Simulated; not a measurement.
# Hypothetical YAlCl₂O₂: conducting share of the surface zone and resistance-area product of a thin tunnel barrier along the (010) normal

## Problem

An insulating film between two metals passes a tunnel current whose size is set by the slowest evanescent states of the insulator. A designer of junctions needs the resistance-area product, and also the range of parallel momenta that carries the current, because the electrodes must supply electrons there.

The barrier considered here is YAlCl₂O₂ (space group Pmm2), a hypothetical compound in which Y replaces half of the Al in the Pmmn structure of AlClO. Its structure was relaxed but not tested for stability, so it serves as a test of the model. Near mid-gap its slowest evanescent state lies at the centre of the surface zone. The decay constants below are computed, not measured.

| quantity | symbol | value | unit | origin |
| --- | --- | --- | --- | --- |
| energy above the valence edge | $E$ | 1.860 | eV | computed [1] |
| decay constant at zero parallel momentum | $\kappa_0$ | 0.3639 | 1/Å | computed [1] |
| step of the mesh along the first reciprocal vector | $q_1$ | 0.1805 | 1/Å | computed [1] |
| decay constant one step along it | $\kappa_1$ | 0.3894 | 1/Å | computed [1] |
| step along the second reciprocal vector | $q_2$ | 0.1845 | 1/Å | computed [1] |
| decay constant one step along it | $\kappa_2$ | 0.4413 | 1/Å | computed [1] |
| area of the surface cell | $A$ | 29.65 | Å² | computed [1] |
| film thickness | $d$ | 10 | Å | chosen condition |

[1] Computed: unnamed code, PBEsol DFT, plane waves, PAW files; complex bands by layer matching along the plane's normal.

Constants: $G_0$ = 7.7481×10⁻⁵ S.

(a) How fast does the decay grow with parallel momentum in the two directions?

(b) What share of the surface zone carries the current through the chosen film, and how does it compare with that of a vacuum-like barrier?

(c) What resistance-area product follows?

(d) Does the share survive a sum over the whole computed decay map?

## Growth of the decay with parallel momentum

For a single parabolic band with its edge at $E_c$, a state in the gap obeys $E=E_c+\hbar^2k^2/2m_\parallel-\hbar^2\kappa^2/2m_\perp$, where $m_\perp$ is the mass along the film normal. Solved for $\kappa^2$, this gives a constant plus $(m_\perp/m_\parallel)k^2$. Near mid-gap one band no longer suffices, but the quadratic form is kept as an expansion about the minimum:

$$\kappa^2(\mathbf k)=\kappa_0^2+c_1k_1^2+c_2k_2^2 .$$

In vacuum both stiffnesses equal 1. Here each follows from the decay constant one mesh step from the centre:

$$c_1=\frac{\kappa_1^2-\kappa_0^2}{q_1^2}=\frac{0.3894^2-0.3639^2}{0.1805^2}=0.590$$

$$c_2=\frac{\kappa_2^2-\kappa_0^2}{q_2^2}=\frac{0.4413^2-0.3639^2}{0.1845^2}=1.83$$

The decay grows about three times as fast with $k_2^2$ as with $k_1^2$. These are averages over a whole step, not exact curvatures at the centre.

## The conducting spot

The Landauer formula, with one evanescent state per parallel momentum and a transmission prefactor of one, reads

$$\frac{G}{A}=\frac{2e^2}{h}\int\frac{d^2k}{(2\pi)^2}\,e^{-2\kappa(\mathbf k)d}.$$

With $\rho^2=c_1k_1^2+c_2k_2^2$, the area element becomes $2\pi\rho\,d\rho/\sqrt{c_1c_2}$. Since $\rho\,d\rho=\kappa\,d\kappa$, the integral is elementary once the quadratic form is extended to infinite momentum. With $G_0=2e^2/h$ it gives

$$\frac{G}{A}=G_0\,n_{ch}\,e^{-2\kappa_0d},\qquad n_{ch}=\frac{\kappa_0\left(1+\frac{1}{2\kappa_0d}\right)}{4\pi d\sqrt{c_1c_2}} .$$

The effective number of channels per area is

$$n_{ch}=\frac{0.3639\left(1+\frac{1}{2\times0.3639\times10}\right)}{4\pi\times10\times\sqrt{0.590\times1.83}}=0.003170\ \text{Å}^{-2}.$$

The zone has the area $(2\pi)^2/A$, with $A$ the area of the surface cell, so the conducting share is

$$f=n_{ch}A=0.003170\times29.65=0.0940 .$$

For small $k$ the transmission falls as $\exp(-c\,k^2d/\kappa_0)$. The spot therefore has the radius $\sqrt{\kappa_0/(c\,d)}$, roughly 0.25 Å⁻¹ in the first direction and 0.14 Å⁻¹ in the second, and it shrinks as the film thickens.

A barrier with the same $\kappa_0$ but $c_1=c_2=1$ would have

$$f_{vac}=0.0940\times\sqrt{0.590\times1.83}=0.0977 .$$

The crystal makes the spot elliptical but hardly changes its area, because the soft and the stiff direction nearly compensate.

## Resistance-area product

The transmission at the centre of the zone is

$$T_0=e^{-2\times0.3639\times10}=6.91\times10^{-4}.$$

With 1 Å⁻² = 10²⁰ m⁻², the conductance per area is

$$\frac{G}{A}=(7.7481\times10^{-5}\ \text{S})\times0.003170\times10^{20}\ \text{m}^{-2}\times(6.91\times10^{-4})=1.70\times10^{10}\ \text{S/m}^2 .$$

With 1 m² = 10¹² µm²,

$$RA=\frac{10^{12}}{1.70\times10^{10}}=58.8\ \Omega\,\text{µm}^2 .$$

## Sum over the computed decay map

The same calculation gives the slowest decay constant at every point of a 4 × 10 mesh. Each point is weighted by its transmission relative to the centre, $\exp[-2(\kappa-\kappa_0)d]$.

The slowest values on the 4 × 10 mesh of the surface zone, with the number of points that hold each (computed: unnamed code, PBEsol DFT, plane waves, PAW files; complex bands by layer matching along the plane's normal):

| κ (1/Å) | points | points × exp[−2(κ − κ₀)d] |
| --- | --- | --- |
| 0.3639 | 1 | 1.000 |
| 0.3894 | 2 | 1.201 |
| 0.4207 | 1 | 0.3211 |
| 0.4413 | 2 | 0.4253 |
| 0.4552 | 4 | 0.6442 |
| 0.4652 | 2 | 0.2637 |
| 0.4726 | 2 | 0.2274 |
| 0.4745 | 4 | 0.4379 |
| 0.4764 | 2 | 0.2108 |
| all others | 20 | 1.521 |

Adding the last column and dividing by the 40 points gives $f_{ref}=0.156$.

| quantity | this estimate | held against | unit | estimate less reference |
| --- | --- | --- | --- | --- |
| share of the zone that conducts; reference: sum over the computed map | 0.0940 | 0.156 (a) | – | −0.0620 (−40 %) |
| conductance per area | 1.70×10¹⁰ | 2.82×10¹⁰ (a) | S/m² | −1.12×10¹⁰ (−40 %) |

(a) Full calculation, as in [1].

The closed formula is 40 % too low. The two rows are one test, since both conductances contain the same $T_0$. The mesh sum corresponds to a resistance-area product of about 35 Ω µm².

## What the miss says about this barrier

The table locates the missing current. Of the 40 mesh points, 28 lie two or more steps from the centre line in the second direction. At two steps the quadratic form gives $\kappa^2\approx0.13+4\times0.062\approx0.38$ Å⁻², hence $\kappa\approx0.62$ Å⁻¹ and a relative weight below one per cent. The model thus assigns almost nothing to these 28 points.

In the computed map, even the 28 smallest weights add up to about 2.4. Divided by 40, this is a share of 0.06, which accounts for essentially the whole miss. The 12 largest weights add up to about 3.9, or a share near 0.10, close to the formula. That part is not an independent test, because three of its rows fixed $\kappa_0$, $c_1$ and $c_2$. The quadratic form itself, summed over the same 40 points, gives a share of about 0.09, so the coarse mesh is not the main cause of the discrepancy.

The physical reason is that $\kappa$ does not keep growing as it would in vacuum. Farther out, other evanescent branches decay more slowly than the continued quadratic one and take over. The 28 small weights average about 0.09, which corresponds to a decay constant near 0.49 Å⁻¹. Already at the zone centre the full calculation has a second evanescent state close to this level, with a decay constant of roughly 0.47 Å⁻¹.

At 10 Å the current is therefore a central spot on a broad background, and the background carries more than a third of it. Electrodes chosen only for their states at the zone centre would miss that part. In a film twice as thick every relative weight is squared. The 28 small ones, none above 0.12, then sum to less than 0.3, while the spot's sum only falls to about half, near 2.1. The formula becomes better there, although checking it would need a finer mesh.

For a real film, the absolute resistance is less certain than this miss suggests. The semilocal functional makes the gap too small. If the true gap were larger by four tenths, a common size of this error in wide-gap insulators, the parabolic relation would raise $\kappa_0$ by nearly a fifth and lower the transmission at the zone centre by a factor of about four. Real electrodes also select states by symmetry and by their Fermi surfaces, and matching at the interfaces can put the prefactor on either side of one. The resistance-area product is thus a scale of some tens of Ω µm² for the computed gap, and probably a few times higher for the true one.

Wall times in the study that this comes from, which may hold more runs than are used here (PBEsol, YAlCl2O2, 6 atoms, cutoff 420 eV), all on 2 threads of Arm Neoverse V2, shared host:

| run | k-mesh | wall time |
| --- | --- | --- |
| cell relaxation | 6×6×4 | 61 s |
| SCF and transmission | 4×8×6 | 42 s |
